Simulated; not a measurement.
# The 3-layer 1T-SnS2 (AA) between two gates

Aim: screening and gap of the neutral 3-layer 1T-SnS2 (AA) between oppositely charged gates.

Program: an electronic-structure code. Level of theory: plane-wave DFT, PBE-D3(BJ), built-in PAW. Results are calculated unless marked as measured.

### 1. The structure

The cell holds 9 atoms: 6 S and 3 Sn. Cell: a = 3.700 Å, b = 3.700 Å, c = 53.846 Å, α = 90.0°, β = 90.0°, γ = 120.0°. Regions: layer 1: 1T-SnS2, 3 atoms (2 S and 1 Sn); layer 2: 1T-SnS2, 3 atoms (2 S and 1 Sn); layer 3: 1T-SnS2, 3 atoms (2 S and 1 Sn). Vacuum lies along c.

### 2. Relaxation

The starting cell is a guess, so the in-plane lattice and the atoms are relaxed first, with the slab cut off from its images along the normal.

input.yaml reads:

```yaml
crystal:
  lattice:
    - [3.7, 0.0, 0.0]
    - [-1.85, 3.204293994, 0.0]
    - [0.0, 0.0, 53.84550053]
  atoms:
    - { symbol: S, position: [0.6666666667, 0.3333333333, 0.3937190627] }
    - { symbol: Sn, position: [0.0, 0.0, 0.4105743879] }
    - { symbol: S, position: [0.3333333333, 0.6666666667, 0.4274297131] }
    - { symbol: S, position: [0.6666666667, 0.3333333333, 0.4831446748] }
    - { symbol: Sn, position: [0.0, 0.0, 0.5] }
    - { symbol: S, position: [0.3333333333, 0.6666666667, 0.5168553252] }
    - { symbol: S, position: [0.6666666667, 0.3333333333, 0.5725702869] }
    - { symbol: Sn, position: [0.0, 0.0, 0.5894256121] }
    - { symbol: S, position: [0.3333333333, 0.6666666667, 0.6062809373] }
  periodic: [true, true, false]
kpoints:
  mp_grid: { grid: [12, 12, 1] }
hamiltonian:
  xc: pbe
  dispersion: d3bj
scf:
  occupations: { method: fermi_dirac, width: 0.05 }
  convergence: { dr2_threshold: 1.0e-09 }
relax:
  f_tol: 0.004
  max_steps: 90
  cell: {}
output:
  write_potential: true
  write_density: true
  volumetric_format: npy
```

On the command line:

```
$ dft run input.yaml --threads 4 --pin off --max-ram 6144MiB --backend cpu --events-out ev --progress --plain --runs-dir out
```

Numbers of over 12 decimals in the logs are rounded to 6 here.

Output:

```text
Warning: relax.cell: scf.convergence.dr2_threshold = 1e-9 eV is looser than the 1.95690676886e-10 eV advised for a relaxation that steers and ends on the stress (1e-10 eV for each atom of the cell: 9, times the square of relax.cell.stress_2d_tol = 0.05 N/m over 21.4 Å (the atoms' height at the walk's start and 5 Å past either face), 2.331e-2 GPa, over a crystal's default 0.05). What an SCF threshold leaves in a stress goes as its square root, and in the free energy as the threshold itself, and one threshold admits the most on a small cell: [figures from the program's tests cut] Set scf.convergence.dr2_threshold to 1.95690676886e-10 eV or tighter. [rest of the remark cut]
Engine: dft, x86_64-unknown-linux-gnu
Pseudopotentials: kind: paw
Pseudopotential: S, paw, valence charge 6, recommended cutoff 420 eV (normal), S.paw
Pseudopotential: Sn, paw, valence charge 14, recommended cutoff 420 eV (normal), Sn.paw
Functional definition: PBE
  parameter kappa = 0.804
  parameter beta = 0.066725
  exchange = pbe_x(kappa = kappa, mu = beta*pi^2/3)
  correlation = pbe_c(beta = beta)
Crystal: 9 atoms, lattice volume = 638.386 Å³
Basis set: ecut = 420 eV, 12527 PW (Γ), exchange–correlation on 50×50×720 points (8 copies of the dense FFT grid, shifted against one another)
Bands: 48, of which v1, the nominal top of the filled ones, is band 39 counted from 1 (38 counted from 0)
Symmetry: 12 space group operations
Space group: P-3m1 (ITA 164), of the structure as read, at distance tolerance 8.6e-5 Å
k-points: 19 of 144
Non-local potential: S, projectors of the file, l = 0: 2, l = 1: 2, l = 2: 2
Non-local potential: Sn, projectors of the file, l = 0: 2, l = 1: 2, l = 2: 2, l = 3: 2
PAW form: soft (Blöchl's): semilocal exchange-correlation on the pseudo side does not see the compensation charge
PAW one-centre angular grid: S, 110 points (default); XC on 64 Gauss nodes
PAW one-centre angular grid: Sn, 590 points (default); XC on 64 Gauss nodes
Initial density: superposition of atomic densities (neutral atoms: chi_scale 0, normalization atom), corrected by the library's trained network
Initial wavefunctions: pseudopotential atomic-orbital guess
Functional: x = pbe(κ = 0.804, μ = 0.219515), c = pbe(β = 0.066725)
SCF iter   1: F=—  HF=-23480.479506 eV  |F-HF|=—  |Δ(HF+E_count)|=         —  Δρ=2.43e-3  dr2=5.48e-2  ethr=1.77e-3  ⟨swp⟩=24.2  Hψ=8197  notcnv=0  defer=8
preconditioner: auto → Resta (q_TF=auto, 1.922 Å⁻¹)  ε∞=1.6  [insulator: Δε(μ)=1.201 eV  Ē_g=16.503 eV  σ=0.050 eV  W_gap=1.00  n_scr=32 (ndim 8)  ℏωp=13.0 eV  f_vac=0.718  D(μ)=0.00/eV (n_scr^D=0)  ε∞_Penn≈1.6  vacuum switching on, ρ_ref=2.0e-2 e/Å³]
SCF iter   2: F=—  HF=-23480.458707 eV  |F-HF|=—  |Δ(HF+E_count)|=   2.08e-2  Δρ=8.08e-4  dr2=4.43e-3  ethr=7.03e-5  ⟨swp⟩=3.5  Hψ=2321  notcnv=0  defer=50
SCF iter   3: F=—  HF=-23480.459217 eV  |F-HF|=—  |Δ(HF+E_count)|=   5.10e-4  Δρ=3.97e-4  dr2=3.77e-3  ethr=5.68e-6  ⟨swp⟩=3.9  Hψ=2402  notcnv=0  defer=51
SCF iter   4: F=—  HF=-23480.459088 eV  |F-HF|=—  |Δ(HF+E_count)|=   1.29e-4  Δρ=2.18e-4  dr2=3.82e-4  ethr=4.83e-6  ⟨swp⟩=2.8  Hψ=1322  notcnv=0  defer=49
SCF iter   5: F=—  HF=-23480.459414 eV  |F-HF|=—  |Δ(HF+E_count)|=   3.26e-4  Δρ=6.29e-5  dr2=3.31e-5  ethr=4.90e-7  ⟨swp⟩=3.7  Hψ=1909  notcnv=0  defer=49
SCF iter   6: F=—  HF=-23480.459547 eV  |F-HF|=—  |Δ(HF+E_count)|=   1.33e-4  Δρ=1.42e-5  dr2=1.25e-6  ethr=4.24e-8  ⟨swp⟩=3.3  Hψ=2102  notcnv=0  defer=49
SCF iter   7: F=—  HF=-23480.459588 eV  |F-HF|=—  |Δ(HF+E_count)|=   4.11e-5  Δρ=3.90e-6  dr2=1.03e-7  ethr=1.60e-9  ⟨swp⟩=3.3  Hψ=2144  notcnv=0  defer=49
SCF iter   8: F=—  HF=-23480.459588 eV  |F-HF|=—  |Δ(HF+E_count)|=   2.05e-7  Δρ=1.01e-6  dr2=6.92e-9  ethr=1.32e-10  ⟨swp⟩=3.1  Hψ=1811  notcnv=0  defer=49
SCF iter   9: F=-23480.459588 eV  HF=-23480.459588 eV  |F-HF|=1.86e-10  |Δ(HF+E_count)|=   2.42e-8  Δρ=2.96e-7  dr2=7.81e-10  ethr=1.28e-12  ⟨swp⟩=14.1  Hψ=8746  notcnv=0
SCF 1 converged in 9 iterations: F = -23480.459588 eV  dr2 = 7.81e-10
  greatest PAW one-centre occupation: 0.994 electrons in one spin orbital (limit 2), on the Sn atom at site 4 (counted from 0), in its partial waves of l = 2
relax step   1: F+E_penalty+E_count = -23480.45958832 eV  Δ(F+E_penalty+E_count) = +0.000e0 eV  max|allowed force component| = 6.119e0 eV/Å  Δτ_max = 0.0000 Å  P = +73.956 N/m  Ω = 638.386 Å³  fix = [c, alpha, beta]  reactions: c +0.000 N/m  (9 SCF iters, accepted)
Crystal: 9 atoms, lattice volume = 667.045 Å³
Basis set: ecut = 420 eV, 13067 PW (Γ), exchange–correlation on 50×50×720 points (8 copies of the dense FFT grid, shifted against one another)
Initial density: handed on by an earlier stage of this run
Initial wavefunctions: those handed on with the density
iter 1 solved again at ethr=6.89e-4 eV; its pass at ethr=3.10e-3 eV (dr2=5.37e-1 eV) is discarded
SCF iter   1: F=—  HF=-23487.511683 eV  |F-HF|=—  |Δ(HF+E_count)|=         —  Δρ=7.17e-3  dr2=5.36e-1  ethr=6.89e-4  ⟨swp⟩=3.7  Hψ=6753  notcnv=0  defer=3
preconditioner: auto → Resta (q_TF=auto, 1.908 Å⁻¹)  ε∞=1.6  [insulator: Δε(μ)=0.791 eV  Ē_g=15.918 eV  σ=0.050 eV  W_gap=1.00  n_scr=32 (ndim 8)  ℏωp=12.7 eV  f_vac=0.714  D(μ)=0.00/eV (n_scr^D=0)  ε∞_Penn≈1.6  vacuum switching on, ρ_ref=1.8e-2 e/Å³]
SCF iter   2: F=—  HF=-23487.373950 eV  |F-HF|=—  |Δ(HF+E_count)|=   1.38e-1  Δρ=3.04e-3  dr2=3.34e-2  ethr=6.87e-4  ⟨swp⟩=5.4  Hψ=1827  notcnv=0  defer=8
SCF iter   3: F=—  HF=-23487.377374 eV  |F-HF|=—  |Δ(HF+E_count)|=   3.42e-3  Δρ=1.51e-3  dr2=2.22e-2  ethr=4.29e-5  ⟨swp⟩=4.4  Hψ=2323  notcnv=0  defer=24
SCF iter   4: F=—  HF=-23487.377486 eV  |F-HF|=—  |Δ(HF+E_count)|=   1.12e-4  Δρ=8.57e-4  dr2=1.69e-2  ethr=2.85e-5  ⟨swp⟩=3.6  Hψ=1642  notcnv=0  defer=50
SCF iter   5: F=—  HF=-23487.375670 eV  |F-HF|=—  |Δ(HF+E_count)|=   1.82e-3  Δρ=2.76e-4  dr2=1.27e-3  ethr=2.16e-5  ⟨swp⟩=3.2  Hψ=1174  notcnv=0  defer=51
SCF iter   6: F=—  HF=-23487.375515 eV  |F-HF|=—  |Δ(HF+E_count)|=   1.54e-4  Δρ=5.87e-5  dr2=5.68e-5  ethr=1.63e-6  ⟨swp⟩=3.2  Hψ=1590  notcnv=0  defer=49
SCF iter   7: F=—  HF=-23487.375460 eV  |F-HF|=—  |Δ(HF+E_count)|=   5.56e-5  Δρ=1.97e-5  dr2=3.01e-6  ethr=7.28e-8  ⟨swp⟩=3.1  Hψ=1842  notcnv=0  defer=48
SCF iter   8: F=—  HF=-23487.375496 eV  |F-HF|=—  |Δ(HF+E_count)|=   3.64e-5  Δρ=7.26e-6  dr2=5.61e-7  ethr=3.86e-9  ⟨swp⟩=3.0  Hψ=2075  notcnv=0  defer=47
SCF iter   9: F=—  HF=-23487.375496 eV  |F-HF|=—  |Δ(HF+E_count)|=   7.08e-8  Δρ=3.09e-6  dr2=1.24e-7  ethr=7.20e-10  ⟨swp⟩=3.2  Hψ=1746  notcnv=0  defer=47
[...]
relax step   7: F+E_penalty+E_count = -23490.88859155 eV  Δ(F+E_penalty+E_count) = -9.162e-2 eV  max|allowed force component| = 8.136e-2 eV/Å  Δτ_max = 0.1954 Å  P = -0.157 N/m  Ω = 635.592 Å³  energy of the carried Pulay correction = +5.433e-4 eV  fix = [c, alpha, beta]  reactions: c -0.000 N/m  (10 SCF iters, accepted)
relax step   8: F+E_penalty+E_count = -23490.93865691 eV  Δ(F+E_penalty+E_count) = -5.007e-2 eV  max|allowed force component| = 3.287e-2 eV/Å  Δτ_max = 0.1958 Å  P = +0.327 N/m  Ω = 629.164 Å³  energy of the carried Pulay correction = +1.802e-3 eV  fix = [c, alpha, beta]  reactions: c +0.000 N/m  (10 SCF iters, accepted)
relax step   9: F+E_penalty+E_count = -23490.95310434 eV  Δ(F+E_penalty+E_count) = -1.445e-2 eV  max|allowed force component| = 1.381e-2 eV/Å  Δτ_max = 0.1447 Å  P = +0.445 N/m  Ω = 626.616 Å³  energy of the carried Pulay correction = +2.305e-3 eV  fix = [c, alpha, beta]  reactions: c +0.000 N/m  (10 SCF iters, accepted)
relax step  10: F+E_penalty+E_count = -23490.95274225 eV  Δ(F+E_penalty+E_count) = +3.621e-4 eV  max|allowed force component| = 6.154e-2 eV/Å  Δτ_max = 0.0473 Å  P = -0.090 N/m  Ω = 629.638 Å³  energy of the carried Pulay correction = +1.709e-3 eV  fix = [c, alpha, beta]  reactions: c -0.000 N/m  (9 SCF iters, accepted)
relax step  11: F+E_penalty+E_count = -23490.95440397 eV  Δ(F+E_penalty+E_count) = -1.662e-3 eV  max|allowed force component| = 1.843e-3 eV/Å  Δτ_max = 0.0145 Å  P = -0.009 N/m  Ω = 627.900 Å³  energy of the carried Pulay correction = +2.051e-3 eV  fix = [c, alpha, beta]  reactions: c -0.000 N/m  (8 SCF iters, accepted)
relax step  12: F+E_penalty+E_count = -23490.95445182 eV  Δ(F+E_penalty+E_count) = -4.784e-5 eV  max|allowed force component| = 4.505e-4 eV/Å  Δτ_max = 0.0073 Å  P = -0.000 N/m  Ω = 627.752 Å³  energy of the carried Pulay correction = +2.080e-3 eV  fix = [c, alpha, beta]  reactions: c -0.000 N/m  (8 SCF iters, accepted)
relax step  13: F+E_penalty+E_count = -23490.95359430 eV  Δ(F+E_penalty+E_count) = +8.575e-4 eV  max|allowed force component| = 4.834e-4 eV/Å  Δτ_max = 0.0000 Å  P = -0.100 N/m  Ω = 627.752 Å³  fix = [c, alpha, beta]  reactions: c -0.000 N/m  stress off target by 9.97e-2 N/m on what of the cell is left free  SCF on the basis re-selected at this cell (its energy is not comparable with the rows above)  (5 SCF iters)
relax step  14: F+E_penalty+E_count = -23490.95365547 eV  Δ(F+E_penalty+E_count) = -6.117e-5 eV  max|allowed force component| = 1.593e-3 eV/Å  Δτ_max = 0.0030 Å  P = -0.026 N/m  Ω = 627.352 Å³  energy of the carried Pulay correction = +3.403e-5 eV  fix = [c, alpha, beta]  reactions: c -0.000 N/m  (7 SCF iters, accepted)
iter 1 solved again at ethr=3.59e-7 eV; its pass at ethr=3.10e-3 eV (dr2=2.80e-4 eV) is discarded
SCF iter   1: F=—  HF=-23490.953477 eV  |F-HF|=—  |Δ(HF+E_count)|=         —  Δρ=1.36e-6  dr2=5.80e-9  ethr=3.59e-7  ⟨swp⟩=5.3  Hψ=10036  notcnv=0
eigensolver tolerance schedule: the retry pair's looser diagonalisation over-reported the residual by 48339.11 of it (diagonalisation noise at an unbounded share of the residual, at the tolerance the schedule requests for it); recorded, not acted on — ethr = c·dr2/N_el stays at c = 1.0e-1
SCF iter   2: F=—  HF=-23490.953621 eV  |F-HF|=—  |Δ(HF+E_count)|=   1.44e-4  Δρ=8.86e-7  dr2=4.40e-9  ethr=7.43e-12  ⟨swp⟩=7.2  Hψ=4483  notcnv=0
SCF iter   3: F=—  HF=-23490.953621 eV  |F-HF|=—  |Δ(HF+E_count)|=   1.25e-9  Δρ=5.85e-7  dr2=1.32e-9  ethr=5.64e-12  ⟨swp⟩=1.7  Hψ=1002  notcnv=0
SCF iter   4: F=-23490.953621 eV  HF=-23490.953621 eV  |F-HF|=1.82e-10  |Δ(HF+E_count)|=  5.09e-11  Δρ=4.31e-7  dr2=7.17e-10  ethr=1.28e-12  ⟨swp⟩=17.9  Hψ=7919  notcnv=0
SCF 15 converged in 4 iterations: F = -23490.953621 eV  dr2 = 7.17e-10
relax step  15: F+E_penalty+E_count = -23490.95362097 eV  Δ(F+E_penalty+E_count) = +3.451e-5 eV  max|allowed force component| = 1.588e-3 eV/Å  Δτ_max = 0.0000 Å  P = -0.026 N/m  Ω = 627.352 Å³  fix = [c, alpha, beta]  reactions: c -0.000 N/m  stress off target by 2.57e-2 N/m on what of the cell is left free  SCF on the basis re-selected at this cell (its energy is not comparable with the rows above)  (4 SCF iters)
basis re-selected at this cell: Δ(F+E_penalty+E_count) = +3.451e-5 eV, ΔP = +0.000 N/m vs the last step (what re-selecting the basis moved, of the pressure what is left beyond the Pulay correction that the steps carried, after the strain that the cell walked since its last selection, with what the two solves' SCF thresholds leave and, on support functions, any second-order correction that the steps lacked; it is no m [...]
SCF converged after 4 iterations
Free energy (F): -23490.953621 eV
Harris-Foulkes:  -23490.953621 eV  (|F-HF|=1.82e-10)
Internal energy: -23490.953621 eV  (E = F + TS)
E sigma→0 (E₀):  -23490.953621 eV
Entropy (-TS):   -0.000000 eV (-0.000 meV/atom)
Fermi energy:    -5.911718 eV
--- Per-component energies (eV) ---
  E_band       = -1378.642299
  E_kinetic    = 1201.020366
  E_local      = -374641.616457  (includes V_loc(G=0)·N_el)
  E_nonlocal   = 80.984516
  E_hartree    = 186955.793081
  E_xc         = -1723.885729
  E_vxc        = -805.911508  (∫ρ·V_xc dr)
  E_paw        = -16029.625930  (= ΣΔE_a)
  E_vpaw       = -1124.700004  (= ΣTr[D̂ρ^β])
  E_aug_tail   = 0.000008  (compensation charges beyond the density's cutoff)
  E_ewald      = 180669.024258
  E_disp       = -2.647734  (pairwise vdW)
  E_smearing   = -0.000000  (= −TS)
  E_closure    = -0.000000  (closes the sum)
  Σ components = -23490.953621   (vs F -23490.953621, Δ=0.00e0)
--- Forces (eV/Å), atoms counted from 1 ---
  atom   1  S      0.00000000    -0.00000000     0.00102085
  atom   2  Sn    -0.00000000     0.00000000     0.00017345
  atom   3  S      0.00000000     0.00000000    -0.00107440
  atom   4  S      0.00000000    -0.00000000     0.00158754
  atom   5  Sn     0.00000000    -0.00000000     0.00000000
  atom   6  S      0.00000000     0.00000000    -0.00158754
  atom   7  S      0.00000000    -0.00000000     0.00107440
  atom   8  Sn     0.00000000    -0.00000000    -0.00017345
  atom   9  S      0.00000000     0.00000000    -0.00102085
  max |Σ_I F_I| component: 5.78e-19 eV/Å
--- 2D stress c σ (N/m, compression-positive) ---
       -0.025692      -0.000000      -0.000000
       -0.000000      -0.025692      -0.000000
       -0.000000      -0.000000      -0.000000
  P = ½ c Tr σ = -0.0257 N/m
--- Band table (eV; the first three rows and the last of 19) ---
  k-point 0: bands = [... 35 lower, -6.8867, -6.8766, -6.8474, -6.8474, -4.6408, -4.1908, -3.7458, -2.9766, ... 5 higher]
  k-point 1: bands = [... 35 lower, -6.9023, -6.8187, -6.7807, -6.7703, -4.2353, -3.9577, -3.6930, -2.5868, ... 5 higher]
  k-point 2: bands = [... 35 lower, -6.9083, -6.8009, -6.7562, -6.7287, -3.9831, -3.8421, -3.7061, -2.1682, ... 5 higher]
  k-point 18: bands = [... 35 lower, -7.4386, -7.4386, -7.0458, -7.0458, -4.5424, -4.1473, -3.7579, -1.1209, ... 5 higher]
  the weakly bound empty levels are not read free of the cell's end (no_gap_told)
--- Relaxed structure (13 steps of the walk, 13 accepted, 2 SCFs on fresh bases) ---
  F+E_penalty+E_count = -23490.95362097 eV   max|allowed force component| = 1.588e-3 eV/Å   (the final SCF, on the basis selected at the relaxed cell)
  cell:  # Å, volume = 627.3523 Å³
    - [3.667885, 0.0, 0]
    - [-1.833943, 3.176482, 0]
    - [0, 0, 53.84550053]
  atoms:
    - { symbol: S, position: [0.666667, 0.333333, 0.364483] }
    - { symbol: Sn, position: [-1.9991914262259068e-17, 0, 0.392014] }
    - { symbol: S, position: [0.333333, 0.666667, 0.419501] }
    - { symbol: S, position: [0.666667, 0.333333, 0.472529] }
    - { symbol: Sn, position: [0, 0, 0.5] }
    - { symbol: S, position: [0.333333, 0.666667, 0.527471] }
    - { symbol: S, position: [0.666667, 0.333333, 0.580499] }
    - { symbol: Sn, position: [1.9991914262259062e-17, 0, 0.607986] }
    - { symbol: S, position: [0.333333, 0.666667, 0.635517] }
```

Wall time 2.1 min (4 threads of Intel Xeon Platinum 8375C at 2.90GHz (Ice Lake), shared host); peak memory 1.5 GiB.

Step by step:

| step | energy less that of the first step (eV) | largest force component (eV/Å) | volume (Å³) |
| --- | --- | --- | --- |
| 1 | 0.0000 | 6.1187 | 638.39 |
| 2 | -6.9159 | 3.3150 | 667.05 |
| 3 | -9.4283 | 1.5540 | 664.17 |
| 4 | -10.0180 | 0.3522 | 654.98 |
| 5 | -10.2063 | 0.2128 | 650.48 |
| 6 | -10.3374 | 0.1222 | 643.25 |
| 7 | -10.4290 | 0.0814 | 635.59 |
| 8 | -10.4791 | 0.0329 | 629.16 |
| 9 | -10.4935 | 0.0138 | 626.62 |
| 10 | -10.4932 | 0.0615 | 629.64 |
| 11 | -10.4948 | 0.0018 | 627.90 |
| 12 | -10.4949 | 0.0004 | 627.75 |
| 13* | -10.4940 | 0.0005 | 627.75 |
| 14 | -10.4941 | 0.0016 | 627.35 |
| 15* | -10.4940 | 0.0016 | 627.35 |

Relaxation steps marked * repeat the geometry before them on a plane-wave basis chosen anew for their cell, so energy and pressure can jump there.

Forces are held to the 12 operations that the run works with; a distortion that breaks them can't arise in this run.

| cell as run | before | after | change |
| --- | --- | --- | --- |
| a (Å) | 3.700 | 3.668 | -0.9 % |
| b (Å) | 3.700 | 3.668 | -0.9 % |

The atoms that moved most (Å, along periodic axes as changes of fractional coordinates times the final cell, across vacuum about the mean position):

```
atom     dx     dy      dz  length
  S9  0.000  0.000   1.574   1.574
  S1  0.000  0.000  -1.574   1.574
 Sn8  0.000  0.000   0.999   0.999
 Sn2  0.000  0.000  -0.999   0.999
  S6  0.000  0.000   0.572   0.572
  S4  0.000  0.000  -0.572   0.572
  S7  0.000  0.000   0.427   0.427
  S3  0.000  0.000  -0.427   0.427
```

The lattice constant a goes from 3.700 to 3.668 Å.

[end of part 1 of 3]

[Logs are printed without paths, hosts, clocks, repeated set-up lines and the standing remarks that a program may print on its own settings, such as how far it seeks lower states.]

[Hosts, paths, dates, database ids (printed as entryN), source tags and the programs' standing remarks are cut or masked in the printed files.]

[Maps of the electrostatic potential energy from the program leave out the sawtooth potential of an applied field or a dipole correction, so their vacuum need not be flat; planar profiles and work functions include it.]
